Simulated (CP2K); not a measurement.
# NEXAFS of acrylamide from linear-response TDDFT, part 2 of 2

Wanted: line positions and strengths at the C K edge of acrylamide.

CP2K 2026.2; core excitations of acrylamide by linear-response TDDFT with core-valence separation.

So far. Step 2 (Geometry): The optimisation converged. Bond lengths (Å): C1–C2 1.337, C2–C3 1.496, C3–N4 1.376, C3–O5 1.236, C–H 1.089 to 1.093, N–H 1.012 to 1.014.

### Step 4. GW2X correction, C K edge

Level of this step: core excitations by linear-response TDDFT with core-valence separation, all-electron GAPW, PBEh(45%), GW2X correction of the core level (CP2K).

Changed: GW2X switched on. The orbitals of the earlier run with this functional and basis are copied in, so most of the SCF is skipped.

run.inp reads:

```
&GLOBAL
  PROJECT mol
  RUN_TYPE ENERGY
  PRINT_LEVEL LOW
  PREFERRED_DIAG_LIBRARY SCALAPACK
&END GLOBAL
&FORCE_EVAL
  &DFT
    BASIS_SET_FILE_NAME EMSL_BASIS_SETS
    POTENTIAL_FILE_NAME POTENTIAL
    AUTO_BASIS RI_XAS MEDIUM
    CHARGE 0
    &MGRID
      CUTOFF 300
      REL_CUTOFF 50
      NGRIDS 5
    &END MGRID
    &QS
      METHOD GAPW
    &END QS
    &POISSON
      PERIODIC NONE
      PSOLVER WAVELET
    &END POISSON
    &SCF
      SCF_GUESS RESTART
      EPS_SCF 1.0E-07
      MAX_SCF 60
    &END SCF
    &XC
      &XC_FUNCTIONAL
        &HYB_GGA_XC_PBEH
          _BETA 0.45
        &END HYB_GGA_XC_PBEH
      &END XC_FUNCTIONAL
      &HF
        FRACTION 0.45
        &MEMORY
          MAX_MEMORY 3600
        &END MEMORY
      &END HF
    &END XC
    &XAS_TDP
      &DONOR_STATES
        DEFINE_EXCITED BY_INDEX
        ATOM_LIST 1 2 3
        STATE_TYPES 1s 1s 1s
        N_SEARCH 5
        LOCALIZE
      &END DONOR_STATES
      TAMM_DANCOFF T
      N_EXCITED 30
      GRID C 150 200
      &KERNEL
        RI_REGION 3
        &XC_FUNCTIONAL
          &HYB_GGA_XC_PBEH
            _BETA 0.45
          &END HYB_GGA_XC_PBEH
        &END XC_FUNCTIONAL
        &EXACT_EXCHANGE
          FRACTION 0.45
        &END EXACT_EXCHANGE
      &END KERNEL
      &GW2X
      &END GW2X
    &END XAS_TDP
    &LOCALIZE
    &END LOCALIZE
  &END DFT
  &SUBSYS
    &CELL
      ABC 14 14 14
      PERIODIC NONE
    &END CELL
    &TOPOLOGY
      &CENTER_COORDINATES
      &END CENTER_COORDINATES
    &END TOPOLOGY
    &COORD
      C    -1.774975   -0.219609    0.375075
      C    -0.567916   -0.407812   -0.167141
      C     0.588799    0.462787    0.208917
      N     1.769234    0.138795   -0.419055
      O     0.509843    1.394337    1.017454
      H    -1.920454    0.579671    1.102974
      H    -2.625964   -0.845085    0.108602
      H    -0.400572   -1.202734   -0.898703
      H     1.832524   -0.601481   -1.106126
      H     2.589481    0.701132   -0.221996
    &END COORD
    &KIND C
      BASIS_SET aug-cc-pVDZ
      POTENTIAL ALL
    &END KIND
    &KIND N
      BASIS_SET aug-cc-pVDZ
      POTENTIAL ALL
    &END KIND
    &KIND O
      BASIS_SET aug-cc-pVDZ
      POTENTIAL ALL
    &END KIND
    &KIND H
      BASIS_SET aug-cc-pVDZ
      POTENTIAL ALL
    &END KIND
  &END SUBSYS
&END FORCE_EVAL
```

The run is started by

```bash
> OMP_NUM_THREADS=2 cp2k.psmp -i run.inp -o run.out
```

Numbers of over 12 decimals in the logs are rounded to 6 here.

Output:

```text
 [... SCF ...]
 Total energy:                                              -247.061809
 [...]
  # Start of calculations for donor state of type 1s for atom   2 of kind C
    The following localized MO(s) have been associated with the donor state(s)
    based on the overlap with the components of a minimal STO basis:
                                             Spin   MO index     overlap(sum)
                                                1          4          0.98728
    The next best overlap for spin 1 is 0.00000 for MO with index    1
    Mulliken population analysis retricted to the associated MO(s) yields:
                                                  Spin  MO index     charge
                                                     1         4      0.987
    - GW2X correction for donor MO with spin  1 and MO index    4:
                             iteration                convergence (eV)
                                     1                       11.265759
                                     2                        1.802525
                                     3                        0.019405
                                     4                        0.000002
      Final GW2X shift for this donor MO (eV):   6.018154
    Calculations done:
    First singlet XAS excitation energy (eV):                286.880157
    Ionization potentials for XPS (GW2X):                    292.498868
  # Start of calculations for donor state of type 1s for atom   3 of kind C
    The following localized MO(s) have been associated with the donor state(s)
    based on the overlap with the components of a minimal STO basis:
                                             Spin   MO index     overlap(sum)
                                                1          3          0.99360
    The next best overlap for spin 1 is 0.00000 for MO with index    1
    Mulliken population analysis retricted to the associated MO(s) yields:
                                                  Spin  MO index     charge
                                                     1         3      0.994
    - GW2X correction for donor MO with spin  1 and MO index    3:
                             iteration                convergence (eV)
[...]
Final GW2X shift for this donor MO (eV):   6.591322
    Calculations done:
    First singlet XAS excitation energy (eV):                289.649656
    Ionization potentials for XPS (GW2X):                    295.648024
  # Computing the RI 3-center Exchange integrals for batch    2(/   2) of 1 atoms of kind: C
  # Start of calculations for donor state of type 1s for atom   1 of kind C
    The following localized MO(s) have been associated with the donor state(s)
    based on the overlap with the components of a minimal STO basis:
                                             Spin   MO index     overlap(sum)
                                                1          5          0.98903
    The next best overlap for spin 1 is 0.00000 for MO with index    1
    Mulliken population analysis retricted to the associated MO(s) yields:
                                                  Spin  MO index     charge
                                                     1         5      0.989
    - GW2X correction for donor MO with spin  1 and MO index    5:
                             iteration                convergence (eV)
[...]
3                        0.025265
                                     4                        0.000004
      Final GW2X shift for this donor MO (eV):   6.186817
    Calculations done:
    First singlet XAS excitation energy (eV):                286.493228
    Ionization potentials for XPS (GW2X):                    292.651826
  !===========================================================================!
  !     End of TDDFPT driven X-rays absorption spectroscopy calculations      !
  !===========================================================================!
 ENERGY| Total FORCE_EVAL ( QS ) energy [hartree]           -245.844954
```

The job ended after 47 s (2 threads of Arm Neoverse N1, shared host; peak memory 1.9 GiB).

The closing ENERGY line (-245.845 Ha) differs from the SCF total energy (-247.062 Ha); it is printed after the GW2X step and isn't used here.

Against PBEh(45%) in aug-cc-pVDZ, the leading lines move by +6.18 eV (C1, to 286.49), +6.02 eV (C2, to 286.88) and +6.59 eV (C3, to 289.65).

| atom | GW2X shift (eV) | core ionisation energy (eV) | leading line (eV) | term value (eV) |
| --- | --- | --- | --- | --- |
| C1 | 6.19 | 292.65 | 286.49 | 6.16 |
| C2 | 6.02 | 292.50 | 286.88 | 5.62 |
| C3 | 6.59 | 295.65 | 289.65 | 6.00 |

### Step 5. Another functional, C K edge

Changed: functional from PBEh(45%) to PBE.

run.inp reads:

```
&GLOBAL
  PROJECT mol
  RUN_TYPE ENERGY
  PRINT_LEVEL LOW
  PREFERRED_DIAG_LIBRARY SCALAPACK
&END GLOBAL
&FORCE_EVAL
  &DFT
    BASIS_SET_FILE_NAME EMSL_BASIS_SETS
    POTENTIAL_FILE_NAME POTENTIAL
    AUTO_BASIS RI_XAS MEDIUM
    CHARGE 0
    &MGRID
      CUTOFF 300
      REL_CUTOFF 50
      NGRIDS 5
    &END MGRID
    &QS
      METHOD GAPW
    &END QS
    &POISSON
      PERIODIC NONE
      PSOLVER WAVELET
    &END POISSON
    &SCF
      SCF_GUESS ATOMIC
      EPS_SCF 1.0E-07
      MAX_SCF 60
    &END SCF
    &XC
      &XC_FUNCTIONAL
        &PBE
        &END PBE
      &END XC_FUNCTIONAL
    &END XC
    &XAS_TDP
      &DONOR_STATES
        DEFINE_EXCITED BY_INDEX
        ATOM_LIST 1 2 3
        STATE_TYPES 1s 1s 1s
        N_SEARCH 5
        LOCALIZE
      &END DONOR_STATES
      TAMM_DANCOFF T
      N_EXCITED 30
      GRID C 150 200
      &KERNEL
        RI_REGION 3
        &XC_FUNCTIONAL
          &PBE
          &END PBE
        &END XC_FUNCTIONAL
      &END KERNEL
    &END XAS_TDP
    &LOCALIZE
    &END LOCALIZE
  &END DFT
  &SUBSYS
    &CELL
      ABC 14 14 14
      PERIODIC NONE
    &END CELL
    &TOPOLOGY
      &CENTER_COORDINATES
      &END CENTER_COORDINATES
    &END TOPOLOGY
    &COORD
      C    -1.774975   -0.219609    0.375075
      C    -0.567916   -0.407812   -0.167141
      C     0.588799    0.462787    0.208917
      N     1.769234    0.138795   -0.419055
      O     0.509843    1.394337    1.017454
      H    -1.920454    0.579671    1.102974
      H    -2.625964   -0.845085    0.108602
      H    -0.400572   -1.202734   -0.898703
      H     1.832524   -0.601481   -1.106126
      H     2.589481    0.701132   -0.221996
    &END COORD
    &KIND C
      BASIS_SET aug-cc-pVDZ
      POTENTIAL ALL
    &END KIND
    &KIND N
      BASIS_SET aug-cc-pVDZ
      POTENTIAL ALL
    &END KIND
    &KIND O
      BASIS_SET aug-cc-pVDZ
      POTENTIAL ALL
    &END KIND
    &KIND H
      BASIS_SET aug-cc-pVDZ
      POTENTIAL ALL
    &END KIND
  &END SUBSYS
&END FORCE_EVAL
```

Output:

```text
 [... SCF ...]
 Total energy:                                              -247.040163
 [...]
  # Start of calculations for donor state of type 1s for atom   2 of kind C
    The following localized MO(s) have been associated with the donor state(s)
    based on the overlap with the components of a minimal STO basis:
                                             Spin   MO index     overlap(sum)
                                                1          4          0.98136
[...]
Mulliken population analysis retricted to the associated MO(s) yields:
                                                  Spin  MO index     charge
                                                     1         5      0.984
    Calculations done:
    First singlet XAS excitation energy (eV):                267.674403
  !===========================================================================!
  !     End of TDDFPT driven X-rays absorption spectroscopy calculations      !
  !===========================================================================!
 ENERGY| Total FORCE_EVAL ( QS ) energy [hartree]           -247.040163
```

Run time: 1.9 min. Hardware: 2 threads; peak memory 1.4 GiB; 3 min of CPU time.

Against PBEh(45%) in aug-cc-pVDZ, the leading lines move by -12.64 eV (C1, to 267.67), -13.14 eV (C2, to 267.72) and -13.16 eV (C3, to 269.90); the strength of C1's goes from 0.0539 to 0.0257. The next line of C1 over the strength cut lies 2.76 eV higher, against 4.16.

### Step 6. Another basis, C K edge

Changed: basis from aug-cc-pVDZ to pc-2.

run.inp reads:

```
&GLOBAL
  PROJECT mol
  RUN_TYPE ENERGY
  PRINT_LEVEL LOW
  PREFERRED_DIAG_LIBRARY SCALAPACK
&END GLOBAL
&FORCE_EVAL
  &DFT
    BASIS_SET_FILE_NAME EMSL_BASIS_SETS
    POTENTIAL_FILE_NAME POTENTIAL
    AUTO_BASIS RI_XAS MEDIUM
    CHARGE 0
    &MGRID
      CUTOFF 300
      REL_CUTOFF 50
      NGRIDS 5
    &END MGRID
    &QS
      METHOD GAPW
    &END QS
    &POISSON
      PERIODIC NONE
      PSOLVER WAVELET
    &END POISSON
    &SCF
      SCF_GUESS ATOMIC
      EPS_SCF 1.0E-07
      MAX_SCF 60
    &END SCF
    &XC
      &XC_FUNCTIONAL
        &HYB_GGA_XC_PBEH
          _BETA 0.45
        &END HYB_GGA_XC_PBEH
      &END XC_FUNCTIONAL
      &HF
        FRACTION 0.45
        &MEMORY
          MAX_MEMORY 3600
        &END MEMORY
      &END HF
    &END XC
    &XAS_TDP
      &DONOR_STATES
        DEFINE_EXCITED BY_INDEX
        ATOM_LIST 1 2 3
        STATE_TYPES 1s 1s 1s
        N_SEARCH 5
        LOCALIZE
      &END DONOR_STATES
      TAMM_DANCOFF T
      N_EXCITED 30
      GRID C 150 200
      &KERNEL
        RI_REGION 3
        &XC_FUNCTIONAL
          &HYB_GGA_XC_PBEH
            _BETA 0.45
          &END HYB_GGA_XC_PBEH
        &END XC_FUNCTIONAL
        &EXACT_EXCHANGE
          FRACTION 0.45
        &END EXACT_EXCHANGE
      &END KERNEL
    &END XAS_TDP
    &LOCALIZE
    &END LOCALIZE
  &END DFT
  &SUBSYS
    &CELL
      ABC 14 14 14
      PERIODIC NONE
    &END CELL
    &TOPOLOGY
      &CENTER_COORDINATES
      &END CENTER_COORDINATES
    &END TOPOLOGY
    &COORD
      C    -1.774975   -0.219609    0.375075
      C    -0.567916   -0.407812   -0.167141
      C     0.588799    0.462787    0.208917
      N     1.769234    0.138795   -0.419055
      O     0.509843    1.394337    1.017454
      H    -1.920454    0.579671    1.102974
      H    -2.625964   -0.845085    0.108602
      H    -0.400572   -1.202734   -0.898703
      H     1.832524   -0.601481   -1.106126
      H     2.589481    0.701132   -0.221996
    &END COORD
    &KIND C
      BASIS_SET pc-2
      POTENTIAL ALL
    &END KIND
    &KIND N
      BASIS_SET pc-2
      POTENTIAL ALL
    &END KIND
    &KIND O
      BASIS_SET pc-2
      POTENTIAL ALL
    &END KIND
    &KIND H
      BASIS_SET pc-2
      POTENTIAL ALL
    &END KIND
  &END SUBSYS
&END FORCE_EVAL
```

Output:

```text
 [... SCF ...]
 Total energy:                                              -247.122973
 [...]
  # Start of calculations for donor state of type 1s for atom   2 of kind C
    The following localized MO(s) have been associated with the donor state(s)
    based on the overlap with the components of a minimal STO basis:
                                             Spin   MO index     overlap(sum)
                                                1          4          0.99873
[...]
Mulliken population analysis retricted to the associated MO(s) yields:
                                                  Spin  MO index     charge
                                                     1         5      0.999
    Calculations done:
    First singlet XAS excitation energy (eV):                279.987137
  !===========================================================================!
  !     End of TDDFPT driven X-rays absorption spectroscopy calculations      !
  !===========================================================================!
 ENERGY| Total FORCE_EVAL ( QS ) energy [hartree]           -247.122973
```

Run time: 2.6 min. Hardware: 2 threads; peak memory 2.5 GiB.

Against PBEh(45%) in aug-cc-pVDZ, the leading lines move by -0.32 eV (C1, to 279.99), -0.32 eV (C2, to 280.54) and -0.26 eV (C3, to 282.80); the strength of C1's goes from 0.0539 to 0.0568. The next line of C1 over the strength cut lies 4.53 eV higher, against 4.16.

| atom | energy (eV) | states | strength, one atom |
| --- | --- | --- | --- |
| C1 (bonded to C and 2 H) | 279.99 | 1 | 0.0568 |
|  | 284.52 | 1 | 0.0148 |
|  | 285.34 | 1 | 0.0097 |
|  | 285.67 | 1 | 0.0138 |
| C2 (bonded to 2 C and H) | 280.54 | 1 | 0.0412 |
|  | 284.14 | 1 | 0.0186 |
|  | 285.02 | 1 | 0.0183 |
|  | 285.58 | 1 | 0.0023 |
| C3 (bonded to C, N and O) | 282.80 | 1 | 0.0655 |
|  | 287.00 | 1 | 0.0210 |
|  | 288.23 | 1 | 0.0038 |
|  | 288.90 | 1 | 0.0017 |

### Step 7. The C K edge level by level

| level | exact exchange (%) | C1 (eV) | C2 (eV) | C3 (eV) |
| --- | --- | --- | --- | --- |
| PBE | 0 | 267.67 | 267.72 | 269.90 |
| PBEh(45%) | 45 | 280.31 | 280.86 | 283.06 |
| PBEh(45%) + GW2X | 45 | 286.49 | 286.88 | 289.65 |

Leading lines.

### Step 8. Outcome

| Quantity | Value |
| --- | --- |
| C 1s ionisation energy, PBEh(45%) + GW2X | C1 292.65, C2 292.50 and C3 295.65 eV |
| C K edge, leading lines, PBEh(45%) + GW2X | C1 286.49 eV, C2 286.88 eV and C3 289.65 eV |

At the C K edge the leading line of C1 moves from 267.7 eV (PBE) to 280.3 eV (PBEh(45%)); with GW2X it lies at 286.5 eV (PBEh(45%)). At PBEh(45%) + GW2X the leading lines run from C1 (bonded to C and 2 H) to C3 (bonded to C, N and O) over 3.16 eV. Lines are vertical, at one geometry, with no vibrational structure. GW2X ionisation energies and lines can be off by 1 to 2 eV either way, and a good line position may hide errors that cancel. These values hold no scalar relativity, about 0.1 eV for C 1s. Rydberg lines, and the discretised continuum above threshold, depend on the basis and the box.

[Banner, clock and machine lines of the logs are left out without a mark of their own.]

[Logs are printed without paths, hosts, clocks, repeated set-up lines and the standing remarks that a program may print on its own settings, such as how far it seeks lower states.]

[Hosts, paths, dates, database ids (printed as entryN), source tags and the programs' standing remarks are cut or masked in the printed files.]
